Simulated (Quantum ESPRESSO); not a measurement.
# Band extrema and thermoelectric coefficients of GaAs, part 5 of 7

Wanted: the gap, valleys, effective masses and constant-relaxation-time transport of GaAs.

Quantum ESPRESSO 7.5; DFT PBEsol, scalar-relativistic, plane waves, GBRV ultrasoft pseudopotentials.

So far, gap on the ground-state mesh (eV): step 2 (a first look on a coarse mesh) 0.450; step 3 (relaxing the structure) 0.442. The relaxed cell has a = 5.656 Å (conventional setting).

**7. Search between mesh points**

An extremum need not lie on a mesh point. Small steps around each candidate give slope and curvature, and a Newton step moves towards the true extremum.

Contents of bands.in:

```
&control
  verbosity = 'high'
   calculation = 'bands'
   prefix = 'x'
   outdir = './tmp'
   pseudo_dir = './pseudo'
/
&system
  nbnd = 20
   ibrav = 0
   nat = 2
   ntyp = 2
   ecutwfc = 45.0
   ecutrho = 270.0
   occupations = 'fixed'
/
&electrons
  diago_full_acc = .true.
  diago_thr_init = 1.0d-9
   conv_thr = 1.0d-12
   mixing_beta = 0.7
   electron_maxstep = 100
/
ATOMIC_SPECIES
 As     74.9216  As.upf
 Ga     69.7230  Ga.upf
CELL_PARAMETERS angstrom
     0.000000000    2.827986475    2.827986475
     2.827986475    0.000000000    2.827986475
     2.827986475    2.827986475    0.000000000
ATOMIC_POSITIONS crystal
 As     0.000000000   0.000000000   0.000000000
 Ga     0.250000000   0.250000000   0.250000000
K_POINTS crystal
 19
   0.000000000  0.444444444  0.444444444 1
   0.000000000  0.468500706  0.468500706 1
   0.024056261  0.444444444  0.468500706 1
   0.024056261  0.468500706  0.444444444 1
   0.017010345  0.461454790  0.478465135 1
  -0.017010345  0.461454790  0.444444444 1
   0.017010345  0.478465135  0.461454790 1
  -0.017010345  0.444444444  0.461454790 1
   0.034020691  0.461454790  0.461454790 1
   0.000000000  0.427434099  0.461454790 1
   0.000000000  0.420388183  0.420388183 1
  -0.024056261  0.444444444  0.420388183 1
  -0.024056261  0.420388183  0.444444444 1
  -0.017010345  0.427434099  0.410423754 1
   0.017010345  0.427434099  0.444444444 1
  -0.017010345  0.410423754  0.427434099 1
   0.017010345  0.444444444  0.427434099 1
  -0.034020691  0.427434099  0.427434099 1
   0.000000000  0.461454790  0.427434099 1
```

On the command line:

```
$ OMP_NUM_THREADS=1 mpirun -n 4 pw.x -nk 4 -in bands.in > bands.out
```

The log of the run:

```text
[banner, memory and clock lines left out]
Program PWSCF v.7.5

     Atomic positions and unit cell read from directory:
     ./tmp/x.save/

     Message from routine setup:
     using ibrav=0 with symmetry is DISCOURAGED, use correct ibrav instead

     G-vector sticks info

     bravais-lattice index     =            0
     lattice parameter (alat)  =       7.5577  a.u.
     unit-cell volume          =     305.2520 (a.u.)^3
     number of atoms/cell      =            2
     number of atomic types    =            2
     number of electrons       =        24.00
     number of Kohn-Sham states=           20
     kinetic-energy cutoff     =      45.0000  Ry
     charge density cutoff     =     270.0000  Ry
     Exchange-correlation= SLA  PW   PSX  PSC
                           (   1   4  10   8   0   0   0)

     celldm(1)=   7.557727  celldm(2)=   0.000000  celldm(3)=   0.000000
     celldm(4)=   0.000000  celldm(5)=   0.000000  celldm(6)=   0.000000

     crystal axes: (cart. coord. in units of alat)
               a(1) = (   0.000000   0.707107   0.707107 )
               a(2) = (   0.707107   0.000000   0.707107 )
               a(3) = (   0.707107   0.707107   0.000000 )

     reciprocal axes: (cart. coord. in units 2 pi/alat)
               b(1) = ( -0.707107  0.707107  0.707107 )
               b(2) = (  0.707107 -0.707107  0.707107 )
               b(3) = (  0.707107  0.707107 -0.707107 )

     PseudoPot. # 1 for As read from file:
     ./pseudo/As.upf
     Pseudo is Ultrasoft + core correction, Zval =  5.0
     Using radial grid of  875 points,  6 beta functions with:
                l(1) =   0
                l(2) =   0
                l(3) =   1
                l(4) =   1
                l(5) =   2
                l(6) =   2
     Q(r) pseudized with  8 coefficients,  rinner =    1.300   1.300   1.300
                                                       1.300   1.300

     PseudoPot. # 2 for Ga read from file:
     ./pseudo/Ga.upf
     Pseudo is Ultrasoft + core correction, Zval = 19.0
     Using radial grid of  871 points,  6 beta functions with:
                l(1) =   0
                l(2) =   0
                l(3) =   1
                l(4) =   1
                l(5) =   2
                l(6) =   2
     Q(r) pseudized with  8 coefficients,  rinner =    1.250   1.250   1.250
                                                       1.250   1.250

     atomic species   valence    mass     pseudopotential
     As                5.00    74.92160     As( 1.00)
     Ga               19.00    69.72300     Ga( 1.00)

     24 Sym. Ops. (no inversion) found

   Cartesian axes

     site n.     atom                  positions (alat units)
         1        As     tau(   1) = (   0.0000000   0.0000000   0.0000000  )
         2        Ga     tau(   2) = (   0.3535534   0.3535534   0.3535534  )

   Crystallographic axes

     site n.     atom                  positions (cryst. coord.)
         1        As     tau(   1) = (  0.0000000  0.0000000  0.0000000  )
         2        Ga     tau(   2) = (  0.2500000  0.2500000  0.2500000  )

     number of k points=    19
                       cart. coord. in units 2pi/alat
        k(    1) = (   0.6285394   0.0000000  -0.0000000), wk =   0.1052632
        k(    2) = (   0.6625601  -0.0000000   0.0000000), wk =   0.1052632
        k(    3) = (   0.6285394   0.0340207  -0.0000000), wk =   0.1052632
        k(    4) = (   0.6285394  -0.0000000   0.0340207), wk =   0.1052632
        k(    5) = (   0.6525956   0.0240563   0.0000000), wk =   0.1052632
        k(    6) = (   0.6525956  -0.0240563   0.0000000), wk =   0.1052632
        [...]

                       cryst. coord.
        k(    1) = (   0.0000000   0.4444444   0.4444444), wk =   0.1052632
        k(    2) = (  -0.0000000   0.4685007   0.4685007), wk =   0.1052632
        k(    3) = (   0.0240563   0.4444444   0.4685007), wk =   0.1052632
        k(    4) = (   0.0240563   0.4685007   0.4444444), wk =   0.1052632
        k(    5) = (   0.0170103   0.4614548   0.4784651), wk =   0.1052632
        k(    6) = (  -0.0170103   0.4614548   0.4444444), wk =   0.1052632
        [...]

     Dense  grid:    22995 G-vectors     FFT dimensions: (  40,  40,  40)

     Smooth grid:    12387 G-vectors     FFT dimensions: (  36,  36,  36)

     Dynamical RAM for                 wfc:       0.47 MB

     Dynamical RAM for     wfc (w. buffer):       0.47 MB

     Dynamical RAM for           str. fact:       0.70 MB

     Dynamical RAM for           local pot:       0.00 MB

     Dynamical RAM for          nlocal pot:       0.85 MB

     Dynamical RAM for                qrad:       2.64 MB

     Dynamical RAM for          rho,v,vnew:       2.52 MB

     Dynamical RAM for           G-vectors:       1.41 MB

     Dynamical RAM for          h,s,v(r/c):       0.07 MB

     Dynamical RAM for          <psi|beta>:       0.01 MB

     Dynamical RAM for                 psi:       0.95 MB

     Dynamical RAM for                hpsi:       0.95 MB

     Dynamical RAM for                spsi:       0.95 MB

     Dynamical RAM for      wfcinit/wfcrot:       0.96 MB

     Dynamical RAM for           addusdens:      16.66 MB

     The potential is recalculated from file :
     ./tmp/x.save/charge-density

     Starting wfcs are   16 randomized atomic wfcs +    4 random wfcs

     Band Structure Calculation
     Davidson diagonalization with overlap

     Computing kpt #:     1  of     5 on this pool

     Computing kpt #:     2  of     5 on this pool

     Computing kpt #:     3  of     5 on this pool

     Computing kpt #:     4  of     5 on this pool

     Computing kpt #:     5  of     5 on this pool

     ethr =  1.00E-09,  avg # of iterations = 58.9

     End of band structure calculation

          k = 0.6285 0.0000-0.0000 (  1576 PWs)   bands (ev):

   -86.9836 -86.9836 -86.9835  -7.7072  -7.5471  -7.5471  -7.5405  -7.5021
    -3.2411   0.5036   4.5015   4.5015   8.4547   8.8798  16.9077  16.9077
    17.5759  20.3099  20.6184  20.9717

          k = 0.6626-0.0000 0.0000 (  1584 PWs)   bands (ev):

   -86.9837 -86.9837 -86.9836  -7.7090  -7.5460  -7.5460  -7.5412  -7.5018
    -3.1416   0.3649   4.4667   4.4667   8.4722   8.7739  17.1578  17.1578
    17.8549  20.4788  20.5214  20.6740

          k = 0.6285 0.0340-0.0000 (  1568 PWs)   bands (ev):

   -86.9836 -86.9834 -86.9834  -7.7069  -7.5475  -7.5473  -7.5401  -7.5022
    -3.2389   0.5054   4.4739   4.4863   8.5045   8.9241  16.6811  16.8921
    17.6948  20.2510  20.3879  20.9901

          k = 0.6285-0.0000 0.0340 (  1568 PWs)   bands (ev):

   -86.9836 -86.9834 -86.9834  -7.7069  -7.5475  -7.5473  -7.5401  -7.5022
    -3.2389   0.5054   4.4739   4.4863   8.5045   8.9241  16.6811  16.8921
    17.6948  20.2510  20.3879  20.9901

     [... levels at further points cut ...]
          k = 0.6285-0.0241 0.0241 (  1567 PWs)   bands (ev):

   -86.9836 -86.9835 -86.9834  -7.7069  -7.5476  -7.5472  -7.5401  -7.5022
    -3.2389   0.5054   4.4514   4.5095   8.5007   8.9274  16.7240  16.8420
    17.7019  20.2829  20.3578  20.9571

     XML data file, pseudopotentials, collected wavefunctions
```

It took 4.3 s on 4 MPI ranks of Arm Neoverse V1, shared host; peak memory 0.09 GiB; 17 s of CPU time.

**8. Search between mesh points**

Contents of bands.in:

```
&control
  verbosity = 'high'
   calculation = 'bands'
   prefix = 'x'
   outdir = './tmp'
   pseudo_dir = './pseudo'
/
&system
  nbnd = 20
   ibrav = 0
   nat = 2
   ntyp = 2
   ecutwfc = 45.0
   ecutrho = 270.0
   occupations = 'fixed'
/
&electrons
  diago_full_acc = .true.
  diago_thr_init = 1.0d-9
   conv_thr = 1.0d-12
   mixing_beta = 0.7
   electron_maxstep = 100
/
ATOMIC_SPECIES
 As     74.9216  As.upf
 Ga     69.7230  Ga.upf
CELL_PARAMETERS angstrom
     0.000000000    2.827986475    2.827986475
     2.827986475    0.000000000    2.827986475
     2.827986475    2.827986475    0.000000000
ATOMIC_POSITIONS crystal
 As     0.000000000   0.000000000   0.000000000
 Ga     0.250000000   0.250000000   0.250000000
K_POINTS crystal
 19
   0.000000000  0.431437173  0.431437173 1
   0.000000000  0.439455927  0.439455927 1
   0.008018754  0.431437173  0.439455927 1
   0.008018754  0.439455927  0.431437173 1
   0.005670115  0.437107288  0.442777403 1
  -0.005670115  0.437107288  0.431437173 1
   0.005670115  0.442777403  0.437107288 1
  -0.005670115  0.431437173  0.437107288 1
   0.011340230  0.437107288  0.437107288 1
   0.000000000  0.425767058  0.437107288 1
   0.000000000  0.423418419  0.423418419 1
  -0.008018754  0.431437173  0.423418419 1
  -0.008018754  0.423418419  0.431437173 1
  -0.005670115  0.425767058  0.420096943 1
   0.005670115  0.425767058  0.431437173 1
  -0.005670115  0.420096943  0.425767058 1
   0.005670115  0.431437173  0.425767058 1
  -0.011340230  0.425767058  0.425767058 1
   0.000000000  0.437107288  0.425767058 1
```

The log of the run:

```text
[banner, memory and clock lines left out]
Program PWSCF v.7.5

     Atomic positions and unit cell read from directory:
     ./tmp/x.save/

     Message from routine setup:
     using ibrav=0 with symmetry is DISCOURAGED, use correct ibrav instead

     G-vector sticks info

     bravais-lattice index     =            0
     lattice parameter (alat)  =       7.5577  a.u.
     unit-cell volume          =     305.2520 (a.u.)^3
     number of atoms/cell      =            2
     number of atomic types    =            2
     number of electrons       =        24.00
[...]
17.5062  20.2590  20.6467  21.0478

          k = 0.6101 0.0113-0.0000 (  1564 PWs)   bands (ev):

[...]
17.4103  20.1758  20.6482  21.1794

          k = 0.6101-0.0000 0.0113 (  1564 PWs)   bands (ev):

[...]
17.4103  20.1758  20.6482  21.1794

     [... levels at further points cut ...]
          k = 0.6101-0.0080 0.0080 (  1568 PWs)   bands (ev):

   -86.9835 -86.9835 -86.9834  -7.7058  -7.5480  -7.5479  -7.5400  -7.5023
    -3.3123   0.6053   4.5226   4.5291   8.4570   8.9558  16.7102  16.7302
    17.4106  20.1757  20.6487  21.1705

     XML data file, pseudopotentials, collected wavefunctions
```

Run time: 4.5 s. Hardware: 4 MPI ranks; peak memory 0.09 GiB.

[end of part 5 of 7]

[Launcher and loader lines and one remark on files are left out of these logs.]

[Logs are printed without paths, hosts, clocks, repeated set-up lines and the standing remarks that a program may print on its own settings, such as how far it seeks lower states.]

[Hosts, paths, dates, database ids (printed as entryN), source tags and the programs' standing remarks are cut or masked in the printed files.]
